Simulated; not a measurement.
# A ladder of settings on twisted 2H-MoSe2/1T-TaS2 bilayer, 87.80° (78 atoms), part 3 of 3

Aim: see how far forces and energy of twisted 2H-MoSe2/1T-TaS2 bilayer, 87.80° (78 atoms) move when the settings change, and what each change costs. A setting counts as converged where the r.m.s. difference of forces stays under 1 % of the r.m.s. force.

Kohn-Sham DFT, PBE+D4, PAW (set soft_2, large core), plane waves.

The cell: 13 Mo, 26 Se, 13 Ta and 26 S. Only the Γ point is sampled in the main run, in a cell whose shortest periodic width is 10 Å. No spin–orbit coupling is included.

So far. Step 6 (Isolated slab (cell lengthened by the program)): Forces differ from the reference by 1.9 meV/Å r.m.s., 0.98 % of their size; the energy by +0.74 meV/atom. It took 3.1 min and 24 cycles; the reference's time can't be set against it, since the two runs asked for unlike analyses. Step 7 (Accuracy low): Forces differ from the reference by 0.001 meV/Å r.m.s., 4.0e-4 % of their size. The change had no effect here: energy, forces and cycles are those of the reference.

## (9) What the reference run shows (continued)

Electrostatic potential energy in the ca plane at fractional y = 0.051, with atoms of Se and S within 0.2 Å of it. With pseudopotentials it is smooth inside the atoms' cores, unlike the true potential.

Values in eV, 13 rows by 16 columns, each cell a mean:
```
  9   9   9   9   8   1  -3   3   2  -6   5   8   6  -4 -10  -7
  9   9   9   9   8   0  -5  -3  -1  -9   5   8   7   6  -1 -30
  9   9   9   9   8   7   6   4   5   6   8   7   1   3   2 -10
  9   9   9   9   8   7   6   4   5   7   8   4 -26  -5   3   6
  9   9   9   9   8   7   2 -31 -16   6   8   7  -2   2   2  -2
  9   9   9   9   8   7   0 -36 -20   6   8   8   6  -1  -5  -4
  9   9   9   9   8   1  -4   0   1  -5   6   4 -22  -6   2   6
  9   9   9   9   8   0  -6  -6  -3  -7   5   3 -26  -8   2   6
  9   9   9   9   8   7   1 -36 -18   5   8   8   4 -20 -29   2
  9   9   9   9   8  -2  -8  -9  -5 -11   5   8   5 -21 -32   1
  9   9   9   9   7 -29 -39   3 -13 -44  -8   7   3   1   0  -2
  9   9   9   9   8  -6 -12   4   0 -16   4   8   6  -2  -6  -5
  9   9   9   9   8   7   6   4   5   6   8   8   5 -19 -32   1
```
Columns run along c (16.0 Å, from fractional 0.00 to 0.74 of the cell; values clipped at the 3rd and 97th percentile), rows up along a (12.0 Å). Atoms in or near the plane, at fractional coordinates: Se at (0.43, 0.18), Se at (0.28, 0.18), S at (0.72, 0.87).

Mean intrinsic-atomic-orbital charges: Mo +0.24, S -0.26, Se -0.12, Ta +0.51 e. By these charges the region 'layer 1' has given 0.12 e to 'layer 2'; where the regions aren't neutral units, this includes their ionic charge. Within 0.4 eV of the Fermi level the largest share is Ta d (67 % of the projected weight). The potential slopes across the vacuum by 0.029 eV/Å: the slab bears a dipole, and with periodic images along the normal there is no flat vacuum level to read.

## (10) Local order

These statistics describe the geometry on which the runs were made.

Normalised to the volume that the atoms fill. Pair distribution functions g(r), in bins of 0.2 Å:

```tsv
r (Å)	total	S-S	S-Se	S-Mo	S-Ta	Se-Se	Se-Mo
2.40	2.44	0.00	0.00	0.00	21.95	0.00	0.00
2.60	2.29	0.00	0.00	0.00	0.00	0.00	20.60
2.80	0.00	0.00	0.00	0.00	0.00	0.00	0.00
3.00	0.00	0.00	0.00	0.00	0.00	0.00	0.00
3.20	0.20	0.48	0.24	0.00	0.00	0.16	0.00
3.40	4.22	11.55	0.65	0.00	0.00	13.80	0.00
3.60	0.59	5.07	0.13	0.00	0.00	0.00	0.00
3.80	0.09	0.00	0.42	0.00	0.00	0.00	0.00
4.00	0.08	0.00	0.33	0.00	0.10	0.00	0.00
4.20	1.79	0.00	0.43	0.00	7.65	0.00	7.60
4.40	0.06	0.00	0.27	0.00	0.00	0.00	0.00
4.60	0.23	0.00	0.25	0.00	0.00	1.55	0.00
4.80	0.70	0.57	0.41	0.07	0.00	4.42	0.00
5.00	0.49	2.17	0.35	0.68	0.00	0.00	0.00
5.20	0.54	0.00	0.25	0.51	3.30	0.00	0.00
5.40	1.89	0.00	0.20	0.69	6.10	0.00	9.30
5.60	0.20	0.00	0.49	0.33	0.00	0.00	0.00
5.80	1.49	4.04	0.00	0.90	0.00	4.00	0.00
6.00	0.59	3.72	0.29	0.28	0.00	0.00	0.00
6.20	0.17	0.00	0.44	0.43	0.00	0.00	0.00
6.40	0.23	0.00	0.45	0.58	0.00	0.00	0.00
6.60	1.59	2.96	0.48	0.19	0.00	6.00	0.00
6.80	0.27	0.04	0.68	0.65	0.00	0.00	0.00
7.00	0.87	0.00	0.80	0.45	4.11	0.00	0.55
7.20	0.85	0.00	0.49	0.00	1.17	0.00	4.68
7.40	0.52	0.00	0.49	0.59	0.00	2.40	0.00
7.60	0.51	2.31	0.61	0.33	0.00	0.00	0.00
7.80	0.75	0.00	0.56	0.34	2.17	0.00	2.15
```

Bonds by pair of elements; cutoffs follow the first minimum of g(r), held within bounds set by covalent radii, and pairs that aren't listed don't count as bonded:

```tsv
pair A-B	cutoff (Å)	bonds	mean length (Å)	spread (Å)	shortest (Å)	B about A	A about B
S-Ta	2.88	78	2.46	0.014	2.41	3	6
Se-Mo	2.98	78	2.54	0.014	2.51	3	6
```

How many atoms have how many bonded neighbours:

```tsv
element	mean	3	6
Mo	6	0	13
S	3	26	0
Se	3	26	0
Ta	6	0	13
```

Counting bonds as in the table, all Mo atoms have 6, all S atoms have 3, all Se atoms have 3 and all Ta atoms have 6 bonded neighbours.

Local excerpt of 13 atoms (numbers count through the whole input) about Mo4, which bears the longest force; x, y, z are measured from there.

```tsv
atom	x	y	z	distance (Å)	bonds	intrinsic-atomic-orbital charge (e)	Fx	Fy	Fz (eV/Å)
Mo4	0.00	0.00	0.00	0.00	6	0.24	0.021	0.571	-0.317
Se35	-1.83	-0.51	1.65	2.51	3	-0.10	-0.064	-0.087	-0.105
Se5	1.42	-1.31	1.65	2.54	3	-0.11	-0.252	-0.079	0.177
Se36	-1.84	-0.52	-1.67	2.54	3	-0.11	0.049	-0.072	-0.056
Se6	1.38	-1.31	-1.69	2.54	3	-0.12	0.110	-0.015	0.243
Se8	0.48	1.88	1.66	2.55	3	-0.11	-0.008	-0.135	0.002
Se9	0.48	1.88	-1.69	2.58	3	-0.13	-0.020	-0.188	0.290
Mo1	0.94	-3.17	-0.01	3.30	6	0.25	-0.282	0.087	-0.062
Mo34	-3.21	0.81	-0.03	3.31	6	0.24	0.139	0.121	0.187
Mo31	-2.31	-2.37	-0.02	3.31	6	0.24	0.052	0.163	0.197
Mo7	-0.89	3.20	-0.01	3.32	6	0.24	-0.359	-0.226	-0.204
Mo13	3.24	-0.77	0.00	3.33	6	0.24	-0.014	0.130	-0.422
Mo16	2.32	2.42	-0.01	3.35	6	0.24	-0.394	-0.023	-0.117
```

The column of bonds counts only the pairs S-Ta within 2.88 Å, Se-Mo within 2.98 Å; other neighbours, such as metal atoms beside each other in a compound, aren't counted, and periodic images can show an atom twice.

## (11) Outcome

| Item | Value |
| --- | --- |
| free energy per atom | -3642.6280 eV/atom |
| r.m.s. force component | 0.1919 eV/Å |
| wall time of the 6 DFT runs | 17 min |

**Reading.** Tightening the reference moves its forces by 0.13 % with a cutoff of 500 eV, 19 % with the k-mesh 2×2×1 and 0.98 % with cutting off the images along the normal, so it isn't converged in k-sampling. Of the other numerical variants, cutoff 250 eV (6.5 %) lies over 1 %. Accuracy low had no effect here: forces stay within 0.002 meV/Å and the energy within 0.002 meV/atom.

In the run with isolated slab (cell lengthened by the program): the potential stands 5.20 eV above the Fermi level over the upper face and 4.9 eV under the lower one: the slab bears a dipole, and each value reads the work function of its face. In the reference run: levels near the Fermi energy are neither full nor empty under the smearing, so no gap is quoted. Counting bonds as in the table, all Mo atoms have 6, all S atoms have 3, all Se atoms have 3 and all Ta atoms have 6 bonded neighbours.

Caveats: The geometry was built by rule, was displaced at random and isn't relaxed at this level: its force components are 0.19 eV/Å r.m.s. The slab bears a dipole and has periodic images along its normal, so a spurious field crosses the vacuum.

Measured cost of this study's runs, whether or not they are used above (PBE+D4, TaMoSe2S2, 78 atoms), all on 4 threads of Arm Neoverse V2, shared host:

| run | k-mesh | cutoff | runs | wall time |
| --- | --- | --- | --- | --- |
| SCF and DOS | 1×1×1 | 420 eV | 2 | 1.8 to 3.1 min each |
| SCF and DOS | 1×1×1 | 500 eV | 1 | 1.8 min |
| SCF and DOS | 2×2×1 | 420 eV | 1 | 7.5 min |
| SCF and DOS (altered settings) | 1×1×1 | 250 eV | 1 | 47 s |
| SCF and DOS (altered settings) | 1×1×1 | 420 eV | 1 | 96 s |

[Logs are printed without paths, hosts, clocks, repeated set-up lines and the standing remarks that a program may print on its own settings, such as how far it seeks lower states.]

[Hosts, paths, dates, database ids (printed as entryN), source tags and the programs' standing remarks are cut or masked in the printed files.]
